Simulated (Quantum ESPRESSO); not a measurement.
# 1T-BiTeI, 1 layer: a series in biaxial strain, part 2 of 10

What law, if any, do the results for 1T-BiTeI, 1 layer follow against biaxial strain?

Quantum ESPRESSO 7.5; plane-wave DFT, PBE, GBRV ultrasoft pseudopotentials.

So far. Step 2 (Relaxing cell and ions of the reference):  The last row is no step: it is a fresh SCF in the final cell with a new plane-wave basis, -0 meV from the row before.

### 3. Relaxing the ions, -4 %

m0.relax.in reads:

```
&control
  prefix = 'm0.relax'
  outdir = './out'
  pseudo_dir = './pseudo'
  nstep = 40
  forc_conv_thr = 0.0003
  calculation = 'relax'
  tstress = .true.
/
&system
  ibrav = 0
  nat = 3
  ntyp = 3
  ecutwfc = 50
  ecutrho = 250
  occupations = 'smearing'
  smearing = 'fd'
  degauss = 0.002
/
&electrons
  conv_thr = 1e-09
  mixing_beta = 0.4
  electron_maxstep = 120
  mixing_mode = 'plain'
/
&ions
/
ATOMIC_SPECIES
  I   126.9045  i_pbe_v1.uspp.F.UPF
  Bi  208.9804  bi_pbe_v1.uspp.F.UPF
  Te  127.6000  te_pbe_v1.uspp.F.UPF
CELL_PARAMETERS angstrom
  4.24377188928000 0.00000000000000 0.00000000000000
  -2.12188594464000 3.67521426432000 0.00000000000000
  0.00000000000000 0.00000000000000 18.22564813900000
ATOMIC_POSITIONS crystal
  I   0.666666666700 0.333333333300 0.394419917700
  Bi  0.000000000000 0.000000000000 0.507959079600
  Te  0.333333333300 0.666666666700 0.601584565700
K_POINTS automatic
  12 12 1 0 0 0
```

Launch:

```
$ OMP_NUM_THREADS=1 mpirun -n 8 pw.x -nk 8 -in m0.relax.in > m0.relax.out
```

What it wrote:

```text
[banner, memory and clock lines left out]
Program PWSCF v.7.5 starts
[citation notice left out]

[...]
Message from routine setup:
[...]
bravais-lattice index     =            0
     lattice parameter (alat)  =       8.0196  a.u.
     unit-cell volume          =    1918.2901 (a.u.)^3
     number of atoms/cell      =            3
     number of atomic types    =            3
     number of electrons       =        28.00
     number of Kohn-Sham states=           18
     kinetic-energy cutoff     =      50.0000  Ry
     charge density cutoff     =     250.0000  Ry
     scf convergence threshold =      1.0E-09
     mixing beta               =       0.4000
     number of iterations used =            8  plain     mixing
     energy convergence thresh.=      1.0E-04
     force convergence thresh. =      3.0E-04
     Exchange-correlation= SLA  PW   PBE  PBE
                           (   1   4   3   4   0   0   0)
     nstep                     =           40

[...]
PseudoPot. # 1 for I  read from file:
     ./pseudo/i_pbe_v1.uspp.F.UPF
     Pseudo is Ultrasoft + core correction, Zval =  7.0
     Generated by new atomic code, or converted to UPF format
     Using radial grid of  893 points,  6 beta functions with:
                l(1) =   0
                l(2) =   0
                l(3) =   1
                l(4) =   1
                l(5) =   2
                l(6) =   2
     Q(r) pseudized with  8 coefficients,  rinner =    1.500   1.500   1.500
                                                       1.500   1.500

     PseudoPot. # 2 for Bi read from file:
     ./pseudo/bi_pbe_v1.uspp.F.UPF
     Pseudo is Ultrasoft + core correction, Zval = 15.0
     Generated by new atomic code, or converted to UPF format
     Using radial grid of  899 points,  6 beta functions with:
                l(1) =   0
                l(2) =   0
                l(3) =   1
                l(4) =   1
                l(5) =   2
                l(6) =   2
     Q(r) pseudized with  6 coefficients,  rinner =    1.000   1.000   1.000
                                                       1.000   1.000

     PseudoPot. # 3 for Te read from file:
     ./pseudo/te_pbe_v1.uspp.F.UPF
     Pseudo is Ultrasoft + core correction, Zval =  6.0
     Generated by new atomic code, or converted to UPF format
     Using radial grid of  891 points,  5 beta functions with:
                l(1) =   0
                l(2) =   0
                l(3) =   1
                l(4) =   1
                l(5) =   2
     Q(r) pseudized with  6 coefficients,  rinner =    1.800   1.800   1.800
                                                       1.800   1.800

     atomic species   valence    mass     pseudopotential
     I                 7.00   126.90450     I ( 1.00)
     Bi               15.00   208.98040     Bi( 1.00)
     Te                6.00   127.60000     Te( 1.00)

      6 Sym. Ops. (no inversion) found

[...]
number of k points=    19  Fermi-Dirac smearing, width (Ry)=  0.0020
[...]
Dense  grid:   127991 G-vectors     FFT dimensions: (  45,  45, 180)

     Smooth grid:    91439 G-vectors     FFT dimensions: (  40,  40, 160)

     Check: negative core charge=   -0.000001

     Initial potential from superposition of free atoms

     starting charge      26.9996, renormalised to      28.0000

     negative rho (up, down):  4.092E-02 0.000E+00
     Starting wfcs are   17 randomized atomic wfcs +    1 random wfcs

     per-process dynamical memory:    95.4 Mb

     Self-consistent Calculation

     iteration #  1     ecut=    50.00 Ry     beta= 0.40
     Davidson diagonalization with overlap
     ethr =  1.00E-02,  avg # of iterations =  5.8

     negative rho (up, down):  3.910E-02 0.000E+00

     total energy              =    -277.41674243 Ry
     estimated scf accuracy    <       0.36133241 Ry

     iteration #  2     ecut=    50.00 Ry     beta= 0.40
[...]
negative rho (up, down):  3.933E-02 0.000E+00

[...]
total energy              =    -277.39478978 Ry
     estimated scf accuracy    <       0.67514819 Ry

     iteration #  3     ecut=    50.00 Ry     beta= 0.40
[...]
negative rho (up, down):  3.933E-02 0.000E+00

[...]
total energy              =    -277.48787751 Ry
     estimated scf accuracy    <       0.08451918 Ry

     iteration #  4     ecut=    50.00 Ry     beta= 0.40
[...]
negative rho (up, down):  3.936E-02 0.000E+00

[...]
total energy              =    -277.49738202 Ry
     estimated scf accuracy    <       0.00381868 Ry

     iteration #  5     ecut=    50.00 Ry     beta= 0.40
[...]
c_bands:  1 eigenvalues not converged
[...]
negative rho (up, down):  3.951E-02 0.000E+00

[...]
total energy              =    -277.49795736 Ry
     estimated scf accuracy    <       0.00060148 Ry

     iteration #  6     ecut=    50.00 Ry     beta= 0.40
[...]
negative rho (up, down):  3.952E-02 0.000E+00

[...]
total energy              =    -277.49799436 Ry
     estimated scf accuracy    <       0.00026538 Ry

[...]
iteration #  9     ecut=    50.00 Ry     beta= 0.40
[...]
negative rho (up, down):  3.951E-02 0.000E+00

[...]
total energy              =    -277.49803692 Ry
     estimated scf accuracy    <       0.00000013 Ry

     iteration # 10     ecut=    50.00 Ry     beta= 0.40
[...]
negative rho (up, down):  3.951E-02 0.000E+00

[...]
total energy              =    -277.49803701 Ry
     estimated scf accuracy    <       0.00000006 Ry

     iteration # 11     ecut=    50.00 Ry     beta= 0.40
[...]
negative rho (up, down):  3.951E-02 0.000E+00

[...]
total energy              =    -277.49803701 Ry
     estimated scf accuracy    <          8.6E-09 Ry

     iteration # 12     ecut=    50.00 Ry     beta= 0.40
[...]
negative rho (up, down):  3.951E-02 0.000E+00

[...]
End of self-consistent calculation

          k = 0.0000 0.0000 0.0000 ( 11399 PWs)   bands (ev):

   -23.7913 -23.7913 -23.7781 -23.7730 -23.7730 -14.2463 -12.7584  -9.2876
[...]
Forces acting on atoms (cartesian axes, Ry/au):

     atom    1 type  1   force =     0.00000000   -0.00000000   -0.01522875
     atom    2 type  2   force =     0.00000000    0.00000000   -0.00934916
     atom    3 type  3   force =     0.00000000    0.00000000    0.02457791

     Total force =     0.030387     Total SCF correction =     0.000081

     Computing stress (Cartesian axis) and pressure

     negative rho (up, down):  3.951E-02 0.000E+00
          total   stress  (Ry/bohr**3)                   (kbar)     P=       13.63
   0.00010272   0.00000000   0.00000000           15.11        0.00        0.00
  -0.00000000   0.00010272  -0.00000000           -0.00       15.11       -0.00
   0.00000000  -0.00000000   0.00007251            0.00       -0.00       10.67

     BFGS Geometry Optimization
     Energy error            =      9.2E-04 Ry
     Gradient error          =      2.5E-02 Ry/Bohr

     number of scf cycles    =   1
     number of bfgs steps    =   0

     energy             new  =    -277.4980370086 Ry

     new trust radius        =       0.0245779125 bohr
     new conv_thr            =       0.0000000010 Ry

ATOMIC_POSITIONS (crystal)
I                0.6666666667        0.3333333333        0.3939777548
Bi               0.0000000000        0.0000000000        0.5076876289
Te               0.3333333333        0.6666666667        0.6022981793

[...]
NEW-OLD atomic charge density approx. for the potential

     Check: negative core charge=   -0.000001

     negative rho (up, down):  4.012E-02 0.000E+00

     per-process dynamical memory:   114.0 Mb

[...]
!    total energy              =    -277.49887203 Ry
[...]
Total force =     0.024794     Total SCF correction =     0.000056
[...]
number of bfgs steps    =   1
[...]
energy             new  =    -277.4988720260 Ry
[...]
WARNING: bfgs curvature condition failed, Theta= 0.989
     new trust radius        =       0.0270357038 bohr
[...]
!    total energy              =    -277.49962421 Ry
[...]
Total force =     0.019456     Total SCF correction =     0.000009
[...]
number of bfgs steps    =   2
[...]
energy             new  =    -277.4996242115 Ry
[...]
new trust radius        =       0.0405535557 bohr
[...]
!    total energy              =    -277.50045325 Ry
[...]
Total force =     0.012967     Total SCF correction =     0.000006
[...]
number of bfgs steps    =   3
[...]
energy             new  =    -277.5004532524 Ry
[...]
new trust radius        =       0.0608303335 bohr
[...]
!    total energy              =    -277.50104637 Ry
[...]
Total force =     0.008688     Total SCF correction =     0.000023
[...]
number of bfgs steps    =   4
[...]
energy             new  =    -277.5010463695 Ry
[...]
new trust radius        =       0.0159299476 bohr
[...]
!    total energy              =    -277.50112468 Ry
[...]
Total force =     0.006922     Total SCF correction =     0.000017
[...]
number of bfgs steps    =   5
[...]
energy             new  =    -277.5011246795 Ry
[...]
new trust radius        =       0.0175229424 bohr
[...]
!    total energy              =    -277.50119597 Ry
[...]
Total force =     0.002653     Total SCF correction =     0.000001
[...]
number of bfgs steps    =   6
[...]
energy             new  =    -277.5011959721 Ry
[...]
new trust radius        =       0.0054534793 bohr
[...]
!    total energy              =    -277.50120613 Ry
[...]
Total force =     0.000494     Total SCF correction =     0.000004
[...]
number of bfgs steps    =   7
[...]
energy             new  =    -277.5012061256 Ry
[...]
new trust radius        =       0.0018514245 bohr
[...]
Self-consistent Calculation

     iteration #  1     ecut=    50.00 Ry     beta= 0.40
     Davidson diagonalization with overlap
     ethr =  1.00E-06,  avg # of iterations =  2.0

     Threshold (ethr) on eigenvalues was too large:
     Diagonalizing with lowered threshold

     Davidson diagonalization with overlap
     ethr =  1.04E-09,  avg # of iterations =  4.8

     negative rho (up, down):  3.945E-02 0.000E+00

     total energy              =    -277.50120660 Ry
     estimated scf accuracy    <       0.00000020 Ry

[...]
iteration #  7     ecut=    50.00 Ry     beta= 0.40
[...]
negative rho (up, down):  3.945E-02 0.000E+00

[...]
End of self-consistent calculation

          k = 0.0000 0.0000 0.0000 ( 11399 PWs)   bands (ev):

   -23.8300 -23.8300 -23.8145 -23.8090 -23.8090 -14.0182 -12.6761  -9.4803
    -3.2739  -2.0951  -2.0951  -1.7257  -1.4894  -1.4894   0.6027   1.1205
     1.1205   3.5584

          k = 0.0000 0.0962 0.0000 ( 11375 PWs)   bands (ev):

   -23.8303 -23.8286 -23.8138 -23.8098 -23.8092 -13.9636 -12.6424  -9.5151
    -3.3070  -2.6125  -2.2297  -1.9232  -1.5113  -1.3101   0.8339   1.1768
     1.2305   3.6736

[...]
the Fermi energy is    -0.5797 ev

!    total energy              =    -277.50120669 Ry
     estimated scf accuracy    <          2.8E-12 Ry
     smearing contrib. (-TS)   =      -0.00000000 Ry
     internal energy E=F+TS    =    -277.50120669 Ry

     The total energy is F=E-TS. E is the sum of the following terms:
     one-electron contribution =    -588.57503500 Ry
     hartree contribution      =     300.85892447 Ry
     xc contribution           =    -127.43094405 Ry
     ewald contribution        =     137.64584789 Ry

     convergence has been achieved in   7 iterations

     negative rho (up, down):  3.945E-02 0.000E+00

     Forces acting on atoms (cartesian axes, Ry/au):

     atom    1 type  1   force =     0.00000000    0.00000000    0.00004124
     atom    2 type  2   force =     0.00000000   -0.00000000   -0.00000817
     atom    3 type  3   force =     0.00000000    0.00000000   -0.00003308

     Total force =     0.000053     Total SCF correction =     0.000002

     Computing stress (Cartesian axis) and pressure

     negative rho (up, down):  3.945E-02 0.000E+00
          total   stress  (Ry/bohr**3)                   (kbar)     P=        5.90
   0.00006023  -0.00000000   0.00000000            8.86       -0.00        0.00
  -0.00000000   0.00006023  -0.00000000           -0.00        8.86       -0.00
   0.00000000  -0.00000000  -0.00000022            0.00       -0.00       -0.03

     Energy error            =      5.6E-07 Ry
     Gradient error          =      4.1E-05 Ry/Bohr

     bfgs converged in   9 scf cycles and   8 bfgs steps
     (criteria: energy <  1.0E-04 Ry, force <  3.0E-04 Ry/Bohr)

     End of BFGS Geometry Optimization

     Final energy             =    -277.5012066865 Ry

     File ./out/m0.relax.bfgs deleted, as requested
Begin final coordinates

ATOMIC_POSITIONS (crystal)
I                0.6666666667        0.3333333333        0.3897341138
Bi               0.0000000000        0.0000000000        0.5079313664
Te               0.3333333333        0.6666666667        0.6062980829
End final coordinates

[...]
```

Elapsed: 2.4 min, on 8 MPI ranks of Arm Neoverse V2, shared host; peak memory 1.5 GiB; 19 min of CPU time.

The steps of the relaxation:

```
step  energy less that of the first step (eV)  largest force (eV/Å)
   1                                   0.0000                0.6319
   2                                  -0.0114                0.5017
   3                                  -0.0216                0.3695
   4                                  -0.0329                0.2641
   5                                  -0.0409                0.1767
   6                                  -0.0420                0.1452
   7                                  -0.0430                0.0533
   8                                  -0.0431                0.0100
   9                                  -0.0431                0.0011
```

The atoms that moved most (Å):

```
atom     dx     dy      dz  length
 Te3  0.000  0.000   0.086   0.086
  I1  0.000  0.000  -0.085   0.085
```

Final coordinates:

```cif
data_structure
_symmetry_space_group_name_H-M 'P 1'
_symmetry_Int_Tables_number 1
_cell_length_a 4.2438
_cell_length_b 4.2438
_cell_length_c 18.2256
_cell_angle_alpha 90.000
_cell_angle_beta 90.000
_cell_angle_gamma 120.000
_cell_volume 284.26
loop_
_atom_site_label
_atom_site_type_symbol
_atom_site_fract_x
_atom_site_fract_y
_atom_site_fract_z
_atom_site_occupancy
I1 I 0.66667 0.33333 0.38973 1
Bi2 Bi 0.00000 0.00000 0.50793 1
Te3 Te 0.33333 0.66667 0.60630 1
```

The relaxation lowers the energy by 14 meV an atom.

This step gave:

- free energy: -3775.5963 eV
- Fermi energy: -0.5797 eV

[end of part 2 of 10]

[Logs are printed without paths, hosts, clocks, repeated set-up lines and the standing remarks that a program may print on its own settings, such as how far it seeks lower states.]

[Hosts, paths, dates, database ids (printed as entryN), source tags and the programs' standing remarks are cut or masked in the printed files.]

[Maps of the electrostatic potential energy from the unnamed code leave out the sawtooth potential of an applied field or a dipole correction, so their vacuum need not be flat; planar profiles and work functions include it.]
